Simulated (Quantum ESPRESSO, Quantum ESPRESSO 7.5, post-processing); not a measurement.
## Ga2S2, 2 layers, AA' stacking: a series in the field along the normal

Aim: how the results for Ga2S2, 2 layers, AA' stacking change with the field along the normal.

Main program and level: Quantum ESPRESSO 7.5; plane-wave DFT, PBE, GBRV ultrasoft pseudopotentials (geometry by pw.x at PBE-D3(BJ), GBRV ultrasoft).

Report form: the programs' logs are mostly left out.

**1. Set-up**

The cell holds 8 atoms: 4 S and 4 Ga. Its edges and angles: a = 3.588 Å, b = 3.588 Å, c = 29.078 Å, α = 90.0°, β = 90.0°, γ = 120.0°. It derives from Ga2S2. Vacuum lies along c.

Structure file:

```cif
data_structure
_symmetry_space_group_name_H-M 'P 1'
_symmetry_Int_Tables_number 1
_cell_length_a 3.5880
_cell_length_b 3.5880
_cell_length_c 29.0775
_cell_angle_alpha 90.000
_cell_angle_beta 90.000
_cell_angle_gamma 120.000
_cell_volume 324.18
loop_
_atom_site_label
_atom_site_type_symbol
_atom_site_fract_x
_atom_site_fract_y
_atom_site_fract_z
_atom_site_occupancy
S1 S 0.33333 0.66667 0.29232 1
Ga2 Ga 0.00000 0.00000 0.32669 1
Ga3 Ga 0.00000 0.00000 0.41061 1
S4 S 0.33333 0.66667 0.44497 1
S5 S 0.00000 0.00000 0.55503 1
Ga6 Ga 0.33333 0.66667 0.58939 1
Ga7 Ga 0.33333 0.66667 0.67331 1
S8 S 0.00000 0.00000 0.70768 1
```

Set-up: Cell and atoms are relaxed without a field with a D3(BJ) correction and then held. Sawtooth field with dipole correction, 17 Å of vacuum in the starting cell, Fermi-Dirac smearing of 0.002 Ry; bands along a path at each field.

Members -0.05, 0.1, -0.1, 0.2, -0.2, 0.3 and -0.3 took the same steps and show in the table alone.

**2. Variable-cell relaxation of the reference**

What the set-up leaves free in this member is relaxed.

File ref.relax.in:

```
&control
  prefix = 'ref.relax'
  outdir = './out'
  pseudo_dir = './pseudo'
  nstep = 80
  forc_conv_thr = 0.0004
  calculation = 'vc-relax'
  etot_conv_thr = 1e-06
/
&system
  ibrav = 0
  nat = 8
  ntyp = 2
  ecutwfc = 50
  ecutrho = 250
  vdw_corr = 'grimme-d3'
  dftd3_version = 4
  occupations = 'smearing'
  smearing = 'fd'
  degauss = 0.004
/
&electrons
  conv_thr = 1e-09
  mixing_beta = 0.4
  electron_maxstep = 120
  mixing_mode = 'plain'
/
&ions
/
&cell
  cell_dofree = '2Dxy'
  press_conv_thr = 0.3
/
ATOMIC_SPECIES
  S   32.0600  s_pbe_v1.4.uspp.F.UPF
  Ga  69.7230  ga_pbe_v1.4.uspp.F.UPF
CELL_PARAMETERS angstrom
  3.58800000000000 0.00000000000000 0.00000000000000
  -1.79400000000000 3.10729914877857 0.00000000000000
  0.00000000000000 0.00000000000000 29.07750322076168
ATOMIC_POSITIONS crystal
  S   0.333333333300 0.666666666700 0.292322209905
  Ga  0.000000000000 0.000000000000 0.326691591540
  Ga  0.000000000000 0.000000000000 0.410605261206
  S   0.333333333300 0.666666666700 0.444974642841
  S   0.000000000000 0.000000000000 0.555025357159
  Ga  0.333333333300 0.666666666700 0.589394738794
  Ga  0.333333333300 0.666666666700 0.673308408460
  S   0.000000000000 0.000000000000 0.707677790095
K_POINTS automatic
  12 12 1 0 0 0
```

Command:

```
> OMP_NUM_THREADS=1 mpirun -n 4 pw.x -nk 4 -in ref.relax.in > ref.relax.out
```

Run time: 52 min. Hardware: 4 MPI ranks of Arm Neoverse V1, shared host; peak memory 1.4 GiB.

Step by step (22 of 25):

```csv
step,energy less that of the first step (eV),largest force (eV/Å),volume (Å³)
1,0.0000,0.8483,324.18
2,-0.0853,0.5287,325.97
3,-0.1204,0.2363,327.73
4,-0.1300,0.2591,328.14
6,-0.1501,0.0924,328.19
7,-0.1527,0.0214,327.67
8,-0.1536,0.0514,327.11
9,-0.1544,0.0613,326.50
10,-0.1553,0.0560,325.58
11,-0.1557,0.0307,324.76
12,-0.1558,0.0161,324.67
14,-0.1560,0.0384,324.74
15,-0.1561,0.0486,324.78
16,-0.1563,0.0579,324.81
17,-0.1566,0.0658,324.85
18,-0.1571,0.0712,324.87
19,-0.1576,0.0713,324.85
20,-0.1583,0.0606,324.78
22,-0.1588,0.0163,324.55
23,-0.1588,0.0041,324.49
24,-0.1588,0.0010,324.47
25,-0.1590,0.0008,324.47
```

```csv
cell as run,before,after,change
a (Å),3.588,3.590,+0.0 %
b (Å),3.588,3.590,+0.0 %
```

The atoms that moved most (Å, along periodic axes as changes of fractional coordinates times the final cell, across vacuum about the mean position):

```csv
atom,dx,dy,dz,length
S8,0.000,0.000,0.169,0.169
S1,0.000,0.000,-0.169,0.169
Ga2,0.000,0.000,-0.074,0.074
Ga7,0.000,0.000,0.074,0.074
Ga3,0.000,0.000,-0.063,0.063
Ga6,0.000,0.000,0.063,0.063
S4,0.000,0.000,0.029,0.029
S5,0.000,0.000,-0.029,0.029
```

 The last row is no step: it is a fresh SCF in the final cell with a new plane-wave basis, -0 meV from the row before.

Numbers from this step:

```
free energy  : -23922.6702 eV
Fermi energy : 1.757 eV
```

**3. SCF with pw.x, 0 V/Å**

The self-consistent run of this member.

Level of this step: plane-wave DFT, PBE, GBRV ultrasoft pseudopotentials (Quantum ESPRESSO 7.5).

File m0.scf.in:

```
&control
  prefix = 'm0.scf'
  outdir = './out'
  pseudo_dir = './pseudo'
  calculation = 'scf'
  tprnfor = .true.
  tefield = .true.
  dipfield = .true.
/
&system
  ibrav = 0
  nat = 8
  ntyp = 2
  ecutwfc = 40
  ecutrho = 200
  occupations = 'smearing'
  smearing = 'fd'
  degauss = 0.002
  edir = 3
  emaxpos = 0.97
  eopreg = 0.04
  eamp = 0.0
  nbnd = 56
/
&electrons
  conv_thr = 1e-09
  mixing_beta = 0.4
  electron_maxstep = 120
  mixing_mode = 'plain'
/
ATOMIC_SPECIES
  S   32.0600  s_pbe_v1.4.uspp.F.UPF
  Ga  69.7230  ga_pbe_v1.4.uspp.F.UPF
CELL_PARAMETERS angstrom
  3.58956031700000 0.00000000000000 0.00000000000000
  -1.79478015800000 3.10865042300000 0.00000000000000
  0.00000000000000 0.00000000000000 29.07750322100000
ATOMIC_POSITIONS crystal
  S   0.333333333300 0.666666666700 0.286504982100
  Ga  0.000000000000 0.000000000000 0.324155604500
  Ga  0.000000000000 0.000000000000 0.408438148000
  S   0.333333333300 0.666666666700 0.445968857800
  S   0.000000000000 0.000000000000 0.554031142200
  Ga  0.333333333300 0.666666666700 0.591561852000
  Ga  0.333333333300 0.666666666700 0.675844395500
  S   0.000000000000 0.000000000000 0.713495017900
K_POINTS automatic
  12 12 1 0 0 0
```

Command:

```
> OMP_NUM_THREADS=1 mpirun -n 4 pw.x -nk 4 -in m0.scf.in > m0.scf.out
```

Elapsed: 6.8 min, on 4 MPI ranks; peak memory 1.4 GiB; 27 min of CPU time.

This step gave:

| Item | Value |
| --- | --- |
| free energy | -23920.6748 eV |
| Fermi energy | 1.567 eV |
| dipole along the normal | 0 e·Å |
| valence top, on the run's zero | 0.6855 eV |
| conduction bottom, on the run's zero | 2.797 eV |
| gap by band count | 2.111 eV |

**4. Electrostatic potential, 0 V/Å**

plot_num = 11 writes the bare and Hartree potential, from which vacuum levels or, in a crystal, the mean potential are read.

File m0.pot.in:

```
&inputpp
  prefix = 'm0.scf'
  outdir = './out'
  filplot = 'm0.pot.dat'
  plot_num = 11
/
```

Command:

```
> OMP_NUM_THREADS=1 mpirun -n 4 pp.x -in m0.pot.in > m0.pot.out
```

The job ended after 1.1 s (4 MPI ranks; peak memory 0.12 GiB; 4.3 s of CPU time).

Read from the output:

```
slope of the potential above                                          : 4.54e-5 eV/Å
upper vacuum line continued to the top atoms, over the valence top    : 5.968 eV
slope of the potential below                                          : -2.46e-5 eV/Å
lower vacuum line continued to the bottom atoms, over the valence top : 5.969 eV
vacuum level at the upper face over the valence top of the mesh       : 5.969 eV
vacuum level at the lower face over the valence top of the mesh       : 5.969 eV
```

Electrostatic potential energy of an electron, with the sawtooth; zero at the highest filled level of the SCF mesh. Potential energy, planar mean against z:

```csv
z (Å),"potential energy, planar mean (eV)"
0,5.97
1,5.97
2,5.97
3,5.97
4,5.97
5,5.97
6,5.94
7,5.29
8,-6.07
9,-8.52
10,-2.56
11,1.17
12,-8.83
13,-10.4
14,4.17
15,4.54
16,-9.66
17,-8.81
18,0.470
19,-1.40
20,-8.56
21,-7.53
22,5.11
23,5.93
24,5.97
25,5.97
26,5.97
27,5.97
28,5.97
```

**5. Bands along a path, 0 V/Å**

Bands along a path place the edges.

m0.bands.in, as its differences from the input of step 3:

```diff
@@ -1,7 +1,6 @@
 &control
-  prefix = 'm0.scf'
+  prefix = 'm0.bands'
   outdir = './out'
   pseudo_dir = './pseudo'
-  calculation = 'scf'
-  tprnfor = .true.
+  calculation = 'bands'
   tefield = .true.
@@ -25,6 +24,6 @@
 &electrons
-  conv_thr = 1e-09
+  conv_thr = 1e-07
   mixing_beta = 0.4
   electron_maxstep = 120
-  mixing_mode = 'plain'
+  mixing_mode = 'local-TF'
 /
@@ -46,3 +45,7 @@
   S   0.000000000000 0.000000000000 0.713495017900
-K_POINTS automatic
-  12 12 1 0 0 0
+K_POINTS crystal_b
+4
+  0.0000000000 0.0000000000 0.0000000000 10
+  0.5000000000 0.0000000000 0.0000000000 10
+  0.3333333333 0.3333333333 0.0000000000 10
+  0.0000000000 0.0000000000 0.0000000000 1
```

Command:

```
> cp -r out/m0.scf.save out/m0.bands.save
> cp out/m0.scf.xml out/m0.bands.xml
> OMP_NUM_THREADS=1 mpirun -n 4 pw.x -nk 4 -in m0.bands.in > m0.bands.out
```

The job ended after 1.9 min (4 MPI ranks; peak memory 0.6 GiB; 7.6 min of CPU time).

Numbers from this step:

```
valence top, on the run's zero : 0.6858 eV
```

Band numbers count within the set of bands kept for display. The electronic bands at the labelled points (eV, zero at the highest filled level of the SCF mesh; v1 is the highest filled band, c1 the lowest empty one):

```csv
point,v4,v3,v2,v1,c1,c2,c3,c4
Γ,-1.00,-1.00,-0.71,-0.03,2.20,2.56,3.32,3.42
halfway,-1.71,-1.65,-0.49,-0.29,2.83,3.03,3.25,3.29
M,-2.16,-2.04,-1.63,-1.39,2.11,2.27,2.40,2.64
halfway,-2.08,-1.91,-1.59,-1.38,2.67,2.68,3.06,3.35
K,-1.95,-1.95,-1.57,-1.57,2.30,2.55,3.57,3.57
halfway,-2.24,-2.17,-0.50,-0.41,3.39,3.51,3.64,3.74
Γ,-1.00,-1.00,-0.71,-0.03,2.20,2.56,3.32,3.42
```

Along this path the valence top lies between Γ and M and the conduction bottom at M.

**6. Self-consistent run, 0.05 V/Å**

m1.scf.in, as its differences from the input of step 3:

```diff
@@ -1,3 +1,3 @@
 &control
-  prefix = 'm0.scf'
+  prefix = 'm1.scf'
   outdir = './out'
@@ -21,3 +21,3 @@
   eopreg = 0.04
-  eamp = 0.0
+  eamp = 0.00097235
   nbnd = 56
@@ -29,2 +29,3 @@
   mixing_mode = 'plain'
+  startingpot = 'file'
 /
```

Command:

```
> cp -r out/m0.scf.save out/m1.scf.save
> OMP_NUM_THREADS=1 mpirun -n 4 pw.x -nk 4 -in m1.scf.in > m1.scf.out
```

The job ended after 4.9 min (4 MPI ranks; peak memory 1.3 GiB; 20 min of CPU time).

This step gave:

| Property | Result |
| --- | --- |
| free energy | -23920.6758 eV |
| Fermi energy | 1.56 eV |
| dipole along the normal | 0.03893 e·Å |
| valence top, on the run's zero | 0.6958 eV |
| conduction bottom, on the run's zero | 2.800 eV |
| gap by band count | 2.104 eV |

**7. Self-consistent run, 0.4 V/Å**

m9.scf.in, as its differences from the input of step 6:

```diff
@@ -1,3 +1,3 @@
 &control
-  prefix = 'm1.scf'
+  prefix = 'm9.scf'
   outdir = './out'
@@ -21,3 +21,3 @@
   eopreg = 0.04
-  eamp = 0.00097235
+  eamp = 0.00777876
   nbnd = 56
```

Command:

```
> cp -r out/m0.scf.save out/m9.scf.save
> OMP_NUM_THREADS=1 mpirun -n 4 pw.x -nk 4 -in m9.scf.in > m9.scf.out
```

Elapsed: 9.8 min, on 4 MPI ranks; peak memory 1.3 GiB.

Numbers from this step:

| Item | Value |
| --- | --- |
| free energy | -23920.7373 eV |
| Fermi energy | 1.746 eV |
| dipole along the normal | 0.3123 e·Å |
| valence top, on the run's zero | 0.8629 eV |
| conduction bottom, on the run's zero | 2.661 eV |
| gap by band count | 1.798 eV |

**8. Ground state, -0.4 V/Å**

m10.scf.in, as its differences from the input of step 7:

```diff
@@ -1,3 +1,3 @@
 &control
-  prefix = 'm9.scf'
+  prefix = 'm10.scf'
   outdir = './out'
@@ -21,3 +21,3 @@
   eopreg = 0.04
-  eamp = 0.00777876
+  eamp = -0.00777876
   nbnd = 56
```

Command:

```
> cp -r out/m0.scf.save out/m10.scf.save
> OMP_NUM_THREADS=1 mpirun -n 4 pw.x -nk 4 -in m10.scf.in > m10.scf.out
```

Wall time 9.6 min (4 MPI ranks); peak memory 1.3 GiB; 39 min of CPU time.

Read from the output:

| Item | Value |
| --- | --- |
| Fermi energy | 1.629 eV |
| dipole along the normal | -0.3123 e·Å |
| valence top, on the run's zero | 0.7316 eV |
| conduction bottom, on the run's zero | 2.530 eV |

**9. The series side by side**

The series in one table, energies over the lowest:

```csv
the field along the normal,dipole (e Å),gap along the path (eV),"upper vacuum line at the top atoms, over the zero (eV)","lower vacuum line at the bottom atoms, over the zero (eV)",energy (eV)
-0.4 V/Å,-0.3123,1.791,5.911,5.813,0.0000
-0.3 V/Å,-0.2342,1.907,5.94,5.868,0.0273
-0.2 V/Å,-0.1561,2.007,5.962,5.914,0.0468
-0.1 V/Å,-0.07795,2.081,5.972,5.949,0.0585
-0.05 V/Å,-0.03895,2.103,5.972,5.961,0.0615
0 V/Å,0,2.111,5.968,5.969,0.0624
0.05 V/Å,0.03893,2.103,5.961,5.972,0.0615
0.1 V/Å,0.07795,2.081,5.949,5.972,0.0585
0.2 V/Å,0.1561,2.007,5.913,5.962,0.0468
0.3 V/Å,0.2342,1.907,5.867,5.94,0.0273
0.4 V/Å,0.3123,1.791,5.813,5.911,0.0000
```

**10. The arithmetic**

4πα/A = 180.95 × 0.7794 e Å²/V / 11.159 Å² = 12.64 Å.

In linear response the energy changes by −(p₀ + p)E/2: at 0.2 V/Å, −(0.0000 + 0.1561) × 0.2/2 = -0.0156 eV; the runs give -0.0156 eV.

**11. Results**

- 4πα/A from the weak fields: 12.64 Å
- gap along the path, at -0.4 V/Å and at 0.4 V/Å: 1.79, 1.79 eV
- upper vacuum line at the top atoms, over the zero, at -0.4 V/Å and at 0.4 V/Å: 5.91, 5.81 eV
- lower vacuum line at the bottom atoms, over the zero, at -0.4 V/Å and at 0.4 V/Å: 5.81, 5.91 eV

**Reading.** The series holds 11 members; 4πα/A from the weak fields: 12.64 Å (PBE, GBRV ultrasoft). The strongest fields leave the weak-field line by 0.2 % of the induced dipole. From -0.4 V/Å to 0.4 V/Å the gap along the path goes from 1.79 to 1.79 eV by way of 2.11 at 0 V/Å. From -0.4 V/Å to 0.4 V/Å the upper vacuum line at the top atoms, over the zero goes from 5.91 to 5.81 eV by way of 5.97 at -0.05 V/Å. From -0.4 V/Å to 0.4 V/Å the lower vacuum line at the bottom atoms, over the zero goes from 5.81 to 5.91 eV by way of 5.97 at 0.1 V/Å. Ions are held; semilocal gaps are too small; in strong fields empty levels can belong to the vacuum; one stacking.

[Logs are printed without paths, hosts, clocks, repeated set-up lines and the standing remarks that a program may print on its own settings, such as how far it seeks lower states.]

[Hosts, paths, dates, database ids (printed as entryN), source tags and the programs' standing remarks are cut or masked in the printed files.]

[Maps of the electrostatic potential energy from the unnamed code leave out the sawtooth potential of an applied field or a dipole correction, so their vacuum need not be flat; planar profiles and work functions include it.]
